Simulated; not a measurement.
**Support functions against plane waves on fcc Al, supercell**

Are support functions accurate enough here, and are they any cheaper at this size?

Main program and level: unnamed code; Kohn-Sham DFT, PBEsol, PAW set soft_1, plane waves and support functions.

**1. The starting structure**

The cell holds 72 atoms: 72 Al. Its edges and angles: a = 12.150 Å, b = 12.150 Å, c = 8.100 Å, α = 90.0°, β = 90.0°, γ = 90.0°. Fcc Al (a = 4.05 A), 3 x 3 x 2 conventional cells; every coordinate displaced by a Gaussian of 0.03 A.

**2. Running it**

ASE makes the structure inside the script; the seeds are typed, so the same atoms come back each time. The 2×2×2 mesh is chosen so that along the periodic directions points times cell width come to 16.2 Å or more. A smearing of 0.15 eV suits a metal, where levels crowd the Fermi level. The PAW files are read from a folder beside the script (unnamed code's set soft_1), and the density starts from superposed atoms. These files were made with PBE and serve the other functionals as an approximation. Plane waves come first and serve as the reference; failures are caught so that the loop goes on.

Input file basis_test.py:

```python
import time
import warnings
import numpy as np
from ase.build import bulk
import dft as az

warnings.simplefilter("ignore", az.DeckWarning)
u = bulk('Al', 'fcc', a=4.05, cubic=True)
atoms = u.repeat([3, 3, 2])
atoms.rattle(0.03, seed=963)
atoms.wrap()
print(atoms.get_chemical_formula(), "-", len(atoms), "atoms; cell", atoms.cell.cellpar().round(3))

base = (
    az.Crystal.from_ase(atoms)
    .calculation()
    .functional("pbesol")
    .pseudopotentials("paw", paw={"folder": "./paw"}, xc_functional="pbe")
    .basis(420)
    .kpoints(2, 2, 2)
    .occupations("methfessel_paxton", width=0.15)
    .forces()
    .band_table()
)
runs = {'plane waves': base}
for level in ['low', 'medium']:
    runs[level] = base.eigensolver('support_functions', accuracy=level)
for radius in [3.2, 3.8, 4.4, 5]:
    runs[f'R = {radius} A'] = base.eigensolver('support_functions', accuracy='medium', radius=radius)

def gap_of(report):
    e = np.concatenate(report["eigenvalues_ev"]); f = np.concatenate(report["occupations"])
    f = f / f.max()  # a half-filled level counts on both sides, so the gap is then zero
    return e[f > 0.3].max(), e[f < 0.7].min()

rows = []
for name, calc in runs.items():
    start = time.time()
    try:
        r = calc.run(threads=4).report
    except az.DftError as error:
        print(name, 'failed:', str(error)[:110])
        continue
    homo, lumo = gap_of(r)
    rows.append((name, r['free_energy_ev'] / len(atoms), np.array(r['forces_ev_ang']), max(lumo - homo, 0), np.nan, r['n_iterations'], time.time() - start))
    print(name, f"F = {r['free_energy_ev']:.4f} eV, {r['n_iterations']} iterations, {time.time() - start:.0f} s", flush=True)

ref = rows[0]
scale = np.sqrt(np.mean(ref[2] ** 2))
print(f"r.m.s. force of the reference: {scale:.3f} eV/A")
print("       basis  dE (meV/atom)  dF rms (meV/A)  dF (%)  gap (eV)  iter  time (s)")
for name, e, f, gap, p, n, t in rows:
    df = np.sqrt(np.mean((f - ref[2]) ** 2))
    print(f"{str(name):>12s} {1000 * (e - ref[1]):14.2f} {1000 * df:15.2f} {100 * df / scale:7.2f} {gap:9.3f} {n:5d} {t:9.1f}")
```

Started as:

```console
> python basis_test.py
```

Output:

```text
Al72 - 72 atoms; cell [12.15 12.15  8.1  90.   90.   90.  ]
plane waves F = -37767.1919 eV, 7 iterations, 30 s
low F = -37767.2203 eV, 9 iterations, 94 s
medium F = -37767.2203 eV, 9 iterations, 109 s
R = 3.2 A failed: SCF: the radius of support functions is under 3.69 Å, the least for these sites at the functions' level (scf.e
R = 3.8 A F = -37767.2201 eV, 9 iterations, 108 s
R = 4.4 A F = -37767.2202 eV, 9 iterations, 128 s
R = 5 A F = -37767.2199 eV, 9 iterations, 158 s
r.m.s. force of the reference: 0.148 eV/A
       basis  dE (meV/atom)  dF rms (meV/A)  dF (%)  gap (eV)  iter  time (s)
 plane waves           0.00            0.00    0.00     0.000     7      29.6
         low          -0.39            0.41    0.28     0.000     9      94.5
      medium          -0.39            0.41    0.28     0.000     9     109.1
   R = 3.8 A          -0.39            0.53    0.36     0.000     9     108.4
   R = 4.4 A          -0.39            0.09    0.06     0.000     9     127.9
     R = 5 A          -0.39            0.09    0.06     0.000     9     158.5
```

Wall time 10 min (4 threads of Arm Neoverse V2, shared host); peak memory 5.3 GiB; 39 min of CPU time.

**3. Summary of results**

```yaml
reference_run: plane waves, 30 s
r_m_s_force_component_of_the_reference: 0.148 eV/Å
largest_r_m_s_force_difference: 0.533 meV/Å (radius 3.8 Å)
smallest_r_m_s_force_difference: 0.0848 meV/Å (radius 5.0 Å)
energy_differences: -0.394 to -0.389 meV/atom
```

What this shows: The cheapest setting whose forces lie within 1 % of the reference is low, at 3.2 times the reference's time. At 72 atoms, on a shared host, the support-function runs take 3.2 to 5.4 times as long as plane waves; they are meant for larger cells, which this script doesn't test, and these runs keep the full density matrix. Where the grid is fine enough, totals of the two bases differ a little, through their grids or the reference's own cutoff, so differences of energy should be taken within one basis. 1 of the loop's runs failed or was refused, so the table lacks it. Bands overlap or touch in every run, so the cell is a metal at this level and any non-zero gap printed is a spacing between sampled levels. A metal needs a dense mesh, and this one wasn't tested. Notices that the program raised in these runs, those on memory apart (the script silences some of them): band table not solved further and symmetry auto disabled.

[Logs are printed without paths, hosts, clocks, repeated set-up lines and the standing remarks that a program may print on its own settings, such as how far it seeks lower states.]

[Hosts, paths, dates, database ids (printed as entryN), source tags and the programs' standing remarks are cut or masked in the printed files.]

[Scripts of this kind were picked in part by their result: those with far moves, changed bonds, near-zero gaps or large misses at database cells are mostly left out.]
